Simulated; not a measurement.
# Simulated STM of Nb(211), part 2 of 2

Wanted: filled- and empty-state images of Nb(211).

Plane-wave DFT, PBE, built-in PAW (the session's first sound run).

So far, work function, upper face (eV): step 2 (relaxing the slab) 3.79; step 3 (images and spectra) 3.77.

## Step 4: Another functional: hamiltonian.xc = "lda"

This step: plane-wave DFT, LDA, built-in PAW; Tersoff-Hamann images, but for the change named below.

The geometry is kept and the functional is LDA; other changes against the main runs: but for the change named below files.

File input.yaml:

```yaml
crystal:
  lattice:
    - [2.85788383, 0.0, 0.0]
    - [0.0, 4.66690476, 0.0]
    - [0.0, 0.0, 25.0833161512]
  atoms:
    - { symbol: Nb, position: [0.0, 0.5, 0.338870664] }
    - { symbol: Nb, position: [0.33333333, 0.0, 0.3925804427] }
    - { symbol: Nb, position: [0.6758741818, 0.5, 0.4420985161] }
    - { symbol: Nb, position: [0.0187855631, 0.0, 0.4980850713] }
    - { symbol: Nb, position: [0.3670571065, 0.5, 0.5523338597] }
    - { symbol: Nb, position: [0.703117797, 0.0, 0.605415738] }
    - { symbol: Nb, position: [0.0642146678, 0.5, 0.652462036] }
kpoints:
  mp_grid: { grid: [20, 14, 1] }
hamiltonian:
  xc: lda
scf:
  occupations: { method: fermi_dirac, width: 0.05 }
  convergence: { dr2_threshold: 1.0e-09 }
  n_extra_bands: 17
efield:
  axis: 3
  dipole_correction: true
  ramp_position: 0.97
  ramp_width: 0.06
output:
  band_densities: [{ e_range: [-0.5, 0] }, { e_range: [0, 0.5] }]
  write_potential: true
  write_density: true
  volumetric_format: npy
```

Run with:

```console
dft run input.yaml --threads 4 --pin off --max-ram 6144MiB --backend cpu --events-out ev --progress --plain --runs-dir out
```

Run time: 53 s. Hardware: 4 threads of Arm Neoverse V2, shared host; peak memory 2.1 GiB; 3.5 min of CPU time.

This step gave:

* energy at zero smearing: -31093.3110 eV
* work function, upper face: 4.047 eV
* work function, lower face: 3.907 eV
* dipole along the normal: -0.01037 e·Å
* decay constant at -0.5 V: 1.094 Å⁻¹
* decay constant at +0.5 V: 1.012 Å⁻¹
* step between the vacuum levels: 0.1407 eV

Tip height over the top atom over a1 and a2. Constant current at the density 3.964e-04 e/Å^3, sample bias -0.5 V.

Ten even steps from '_' (2.58 Å) to '@' (3.22 Å):
```
________________....................____
::........::::::::::::::::::::::::::::::
--------------==========================
++++++++++++++++**********************++
########################################
%%%%%%%%%%%%%%%%%%%%%%%%%%@@@@@@@@%%%%%%
@@@@@@@@@@@@@@@@@@@@@@@@@@@@@@@@@@@@@@@@
@@@@@@@@@@@@@@@@@@@@@@@@@@@@@@@@@@@@@@@@
@@@@@@@@@@@@@@@@@@@@@@@@@@@@@@@@@@@@@@@@
%%%%%%%%%%%%%%%%%%%%%%%%%%@@@@@@@@%%%%%%
########################################
++++++++++++++++**********************++
--------------==========================
::........::::::::::::::::::::::::::::::
________________....................____
________________________________________
```
Columns: a1 from 0 to 0.95; rows upwards: a2 from 0 to 0.938.

Tip height over the top atom over a1 and a2. Constant current at the density 7.290e-04 e/Å^3, sample bias +0.5 V.

Ten even steps from '_' (2.65 Å) to '@' (3.21 Å):
```
____________________....................
::::..........::::::::::::::::::::::::::
----------------========================
++++++++++++++++++++******************++
########################################
%%%%%%%%%%%%%%%%%%%%%%%%%%@@@@@@%%%%%%%%
@@@@@@@@@@@@@@@@@@@@@@@@@@@@@@@@@@@@@@@@
@@@@@@@@@@@@@@@@@@@@@@@@@@@@@@@@@@@@@@@@
@@@@@@@@@@@@@@@@@@@@@@@@@@@@@@@@@@@@@@@@
%%%%%%%%%%%%%%%%%%%%%%%%%%@@@@@@%%%%%%%%
########################################
++++++++++++++++++++******************++
----------------========================
::::..........::::::::::::::::::::::::::
____________________....................
____________________________....________
```
Columns: a1 from 0 to 0.95; rows upwards: a2 from 0 to 0.938.

The work function comes to 4.05 eV, +0.28 eV from the first level.

## Step 5: Another functional: hamiltonian.xc = "rpbe"

This step: plane-wave DFT, RPBE, built-in PAW; Tersoff-Hamann images, but for the change named below.

The geometry is kept and the functional is RPBE; other changes against the main runs: but for the change named below files.

Changes to input.yaml since step 4:

```diff
@@ -16,3 +16,3 @@
 hamiltonian:
-  xc: lda
+  xc: rpbe
 scf:
```

The job ended after 50 s (4 threads; peak memory 2.1 GiB; 3.3 min of CPU time).

This step gave:

```yaml
energy_at_zero_smearing: -31910.4471 eV
work_function_upper_face: 3.620 eV
work_function_lower_face: 3.475 eV
dipole_along_the_normal: -0.01072 e·Å
decay_constant_at_minus_0p5_v: 1.009 Å⁻¹
decay_constant_at_plus_0p5_v: 0.9190 Å⁻¹
step_between_the_vacuum_levels: 0.1454 eV
```

Tip height over the top atom over a1 and a2. Constant current at the density 4.191e-04 e/Å^3, sample bias -0.5 V.

Ten even steps from '0' (2.56 Å) to '9' (3.24 Å):
```
00000000111111111100
21111222222222222222
33333334444444444444
55555555666666666665
77777777777777777777
88888888888889999888
99999999999999999999
99999999999999999999
99999999999999999999
88888888888889999888
77777777777777777777
55555555666666666665
33333334444444444444
21111222222222222222
00000000111111111100
00000000000000000000
```
Columns: a1 from 0 to 0.95; rows upwards: a2 from 0 to 0.938.

Tip height over the top atom over a1 and a2. Constant current at the density 7.794e-04 e/Å^3, sample bias +0.5 V.

Ten even steps from '_' (2.61 Å) to '@' (3.22 Å):
```
__________________......................
::::..........::::::::::::::::::::::::::
----------------========================
++++++++++++++++++********************++
########################################
%%%%%%%%%%%%%%%%%%%%%%%%@@@@@@@@%%%%%%%%
@@@@@@@@@@@@@@@@@@@@@@@@@@@@@@@@@@@@@@@@
@@@@@@@@@@@@@@@@@@@@@@@@@@@@@@@@@@@@@@@@
@@@@@@@@@@@@@@@@@@@@@@@@@@@@@@@@@@@@@@@@
%%%%%%%%%%%%%%%%%%%%%%%%@@@@@@@@%%%%%%%%
########################################
++++++++++++++++++********************++
----------------========================
::::..........::::::::::::::::::::::::::
__________________......................
__________________________........______
```
Columns: a1 from 0 to 0.95; rows upwards: a2 from 0 to 0.938.

The work function comes to 3.62 eV, -0.15 eV from the first level.

## Step 6: Another functional: hamiltonian.xc = "hse06"

This step: plane-wave DFT, HSE06, built-in PAW; Tersoff-Hamann images, but for the change named below.

The geometry is kept and the functional is HSE06; other changes against the main runs: but for the change named below files and k-mesh 20×14×1 → 10×6×1.

Changes to input.yaml since step 5:

```diff
@@ -14,5 +14,5 @@
 kpoints:
-  mp_grid: { grid: [20, 14, 1] }
+  mp_grid: { grid: [10, 6, 1] }
 hamiltonian:
-  xc: rpbe
+  xc: hse06
 scf:
```

It took 6.8 min on 4 threads; peak memory 5.3 GiB; 26 min of CPU time.

Tip height over the top atom over a1 and a2. Constant current at the density 3.947e-04 e/Å^3, sample bias -0.5 V.

Ten even steps from '_' (2.71 Å) to '@' (3.20 Å):
```
________________________________________
..........................::::::::......
----------------------------------------
++++++++++++++++++++++++++++++++++++++++
######**************####################
%%%%%%%%%%%%%%%%%%%%%%%%%%%%%%%%%%%%%%%%
@@@@@@@@@@@@@@%%@@@@@@@@@@@@@@@@@@@@@@@@
@@@@@@@@@@@@@@@@@@@@@@@@@@@@@@@@@@@@@@@@
@@@@@@@@@@@@@@%%@@@@@@@@@@@@@@@@@@@@@@@@
%%%%%%%%%%%%%%%%%%%%%%%%%%%%%%%%%%%%%%%%
######**************####################
++++++++++++++++++++++++++++++++++++++++
----------------------------------------
..........................::::::::......
________________________________________
________________________________________
```
Columns: a1 from 0 to 0.95; rows upwards: a2 from 0 to 0.938.

The work function comes to 3.72 eV, -0.05 eV from the first level.

## Step 7: Varying the input

This step: plane-wave DFT, PBE, built-in PAW; Tersoff-Hamann images.

A run with a changed input: it repeats the earlier run that gave the images with kpoints.mp_grid.grid from [20, 14, 1] to [5, 3, 1]; its output block differs too.

Changes to input.yaml since step 6:

```diff
@@ -14,5 +14,5 @@
 kpoints:
-  mp_grid: { grid: [10, 6, 1] }
+  mp_grid: { grid: [5, 3, 1] }
 hamiltonian:
-  xc: hse06
+  xc: pbe
 scf:
```

Elapsed: 4.5 s, on 4 threads; peak memory 0.72 GiB; 17 s of CPU time.

| quantity | this run | earlier run | difference |
| --- | --- | --- | --- |
| work function, upper face (eV) | 3.765 | 3.769 | -0.0040 |
| work function, lower face (eV) | 3.619 | 3.625 | -0.0058 |
| dipole along the normal (e·Å) | -0.01072 | -0.01059 | -1.3e-4 |
| decay constant at -0.5 V (Å⁻¹) | 1.073 | 1.047 | 0.026 |
| corrugation at -0.5 V, setpoint from 3 Å (Å) | 0.6070 | 0.6530 | -0.046 |
| decay constant at +0.5 V (Å⁻¹) | 0.9158 | 0.9617 | -0.046 |
| corrugation at +0.5 V, setpoint from 3 Å (Å) | 0.6791 | 0.5783 | 0.10 |

What moves beyond 0.01 in its unit (for the dipole 0.5 % and 5e-5 e·Å, for corrugations under 0.1 Å a tenth of their size): corrugation at +0.5 V, setpoint from 3 Å (+0.101 Å), corrugation at -0.5 V, setpoint from 3 Å (-0.046 Å), decay constant at +0.5 V (-0.0459 Å⁻¹), decay constant at -0.5 V (+0.0261 Å⁻¹) and dipole along the normal (-0.000135 e·Å).

The change shows in the results, which are not taken further.

## Step 8: A changed input: efield.amplitude = 0.2

Another changed input: it repeats the earlier run that gave the images with efield.amplitude to 0.2; its output block differs too.

Changes to input.yaml since step 7:

```diff
@@ -14,3 +14,3 @@
 kpoints:
-  mp_grid: { grid: [5, 3, 1] }
+  mp_grid: { grid: [20, 14, 1] }
 hamiltonian:
@@ -26,2 +26,3 @@
   ramp_width: 0.06
+  amplitude: 0.2
 output:
```

Wall time 79 s (4 threads); peak memory 2 GiB; 5.2 min of CPU time.

Numbers from this step:

* energy at zero smearing: -31861.9335 eV
* dipole along the normal: 0.1642 e·Å
* decay constant at -0.5 V: 1.119 Å⁻¹
* decay constant at +0.5 V: 1.039 Å⁻¹

Tip height over the top atom over a1 and a2. Constant current at the density 3.544e-04 e/Å^3, sample bias -0.5 V.

Ten even steps from '0' (2.60 Å) to '9' (3.22 Å):
```
00000000111111111000
11111122222222222222
33333334444444444443
55555555566666666665
77777777777777777777
88888888888889999888
99999999999999999999
99999999999999999999
99999999999999999999
88888888888889999888
77777777777777777777
55555555566666666665
33333334444444444443
11111122222222222222
00000000111111111000
00000000000000000000
```
Columns: a1 from 0 to 0.95; rows upwards: a2 from 0 to 0.938.

Tip height over the top atom over a1 and a2. Constant current at the density 6.498e-04 e/Å^3, sample bias +0.5 V.

Values in Å, 12 rows by 16 columns, each cell a mean:
```
2.72 2.71 2.70 2.70 2.70 2.71 2.72 2.73 2.74 2.75 2.75 2.76 2.76 2.75 2.74 2.73
2.82 2.81 2.81 2.80 2.81 2.81 2.82 2.83 2.84 2.85 2.86 2.86 2.86 2.85 2.84 2.83
2.94 2.93 2.93 2.93 2.93 2.94 2.95 2.96 2.97 2.97 2.98 2.98 2.98 2.97 2.96 2.95
3.07 3.07 3.06 3.06 3.06 3.07 3.08 3.08 3.09 3.10 3.10 3.10 3.10 3.10 3.09 3.08
3.14 3.14 3.13 3.13 3.13 3.14 3.15 3.15 3.16 3.17 3.17 3.17 3.17 3.17 3.16 3.15
3.17 3.17 3.16 3.16 3.17 3.17 3.18 3.18 3.19 3.20 3.20 3.20 3.20 3.20 3.19 3.18
3.15 3.15 3.14 3.14 3.14 3.15 3.16 3.16 3.17 3.18 3.18 3.18 3.18 3.18 3.17 3.16
3.09 3.08 3.08 3.08 3.08 3.09 3.09 3.10 3.11 3.12 3.12 3.12 3.12 3.11 3.11 3.10
2.99 2.98 2.98 2.98 2.98 2.99 2.99 3.00 3.01 3.02 3.02 3.02 3.02 3.02 3.01 3.00
2.84 2.84 2.83 2.83 2.83 2.84 2.85 2.86 2.87 2.87 2.88 2.88 2.88 2.87 2.86 2.86
2.74 2.73 2.72 2.72 2.72 2.73 2.74 2.75 2.76 2.77 2.77 2.77 2.77 2.77 2.76 2.75
2.68 2.67 2.67 2.66 2.66 2.67 2.68 2.69 2.70 2.71 2.72 2.72 2.72 2.71 2.71 2.70
```
Columns: a1 from 0 to 0.95; rows upwards: a2 from 0 to 0.938.

| quantity | this run | earlier run | difference |
| --- | --- | --- | --- |
| dipole along the normal (e·Å) | 0.1642 | -0.01059 | 0.17 |
| decay constant at -0.5 V (Å⁻¹) | 1.119 | 1.047 | 0.071 |
| corrugation at -0.5 V, setpoint from 3 Å (Å) | 0.6252 | 0.6530 | -0.028 |
| decay constant at +0.5 V (Å⁻¹) | 1.039 | 0.9617 | 0.077 |
| corrugation at +0.5 V, setpoint from 3 Å (Å) | 0.5519 | 0.5783 | -0.026 |

The applied field differs between the two, so the dipoles differ in any case.

Besides the dipole, what moves beyond 0.01 in its unit (for the dipole 0.5 % and 5e-5 e·Å, for corrugations under 0.1 Å a tenth of their size): decay constant at +0.5 V (+0.0773 Å⁻¹), decay constant at -0.5 V (+0.0715 Å⁻¹), corrugation at -0.5 V, setpoint from 3 Å (-0.0278 Å) and corrugation at +0.5 V, setpoint from 3 Å (-0.0264 Å).

## Step 9: Summary of results

| Property | Result |
| --- | --- |
| work function | 3.77 eV |
| filled states, sample bias -0.1 V, setpoint the mean density at 3 Å | corrugation 0.79 Å, highest 1.0 Å off the nearest upper atom (Nb) |
| filled states, sample bias -0.1 V, setpoint the mean density at 5 Å | corrugation 0.24 Å, highest 1.0 Å off the nearest upper atom (Nb) |
| filled states, sample bias -0.5 V, setpoint the mean density at 3 Å | corrugation 0.65 Å, highest 0.9 Å off the nearest upper atom (Nb) |
| filled states, sample bias -0.5 V, setpoint the mean density at 5 Å | corrugation 0.22 Å, highest 1.2 Å off the nearest upper atom (Nb) |
| filled states, sample bias -1 V, setpoint the mean density at 3 Å | corrugation 0.52 Å, highest over Nb |
| filled states, sample bias -1 V, setpoint the mean density at 5 Å | corrugation 0.18 Å, highest 1.0 Å off the nearest upper atom (Nb) |
| empty states, sample bias +0.1 V, setpoint the mean density at 3 Å | corrugation 0.72 Å, highest 0.9 Å off the nearest upper atom (Nb) |
| empty states, sample bias +0.1 V, setpoint the mean density at 5 Å | corrugation 0.21 Å, highest 1.0 Å off the nearest upper atom (Nb) |
| empty states, sample bias +0.5 V, setpoint the mean density at 3 Å | corrugation 0.58 Å, highest 1.0 Å off the nearest upper atom (Nb) |
| empty states, sample bias +0.5 V, setpoint the mean density at 5 Å | corrugation 0.19 Å, highest 1.2 Å off the nearest upper atom (Nb) |
| empty states, sample bias +1 V, setpoint the mean density at 3 Å | corrugation 0.63 Å, highest 1.3 Å off the nearest upper atom (Nb) |
| empty states, sample bias +1 V, setpoint the mean density at 5 Å | corrugation 0.21 Å, highest 1.3 Å off the nearest upper atom (Nb) |

**Reading.** The bright spots lie over a point to the side of Nb or, by bias and height, over a site between the upper atoms or, by bias and height, over Nb in the filled states and over a point to the side of Nb or, by bias and height, over a site between the upper atoms in the empty states, with corrugations from 0.18 to 0.79 Å. Between 3 and 5 Å the density falls as exp(−2κz) with κ from 0.93 to 1.06 Å⁻¹, so the current drops by a factor of 6.5 to 8.3 per ångström. On this stepped face the corrugation is mostly the profile of the step. Windows of 0.1 eV or less hold few states of the mesh, so their images are sensitive to sampling. The Tersoff-Hamann model takes an s-wave tip and leaves out forces between tip and sample. The in-plane cell was held at the value typed in, not relaxed. Spin-orbit coupling is left out.

[Logs are printed without paths, hosts, clocks, repeated set-up lines and the standing remarks that a program may print on its own settings, such as how far it seeks lower states.]

[Hosts, paths, dates, database ids (printed as entryN), source tags and the programs' standing remarks are cut or masked in the printed files.]
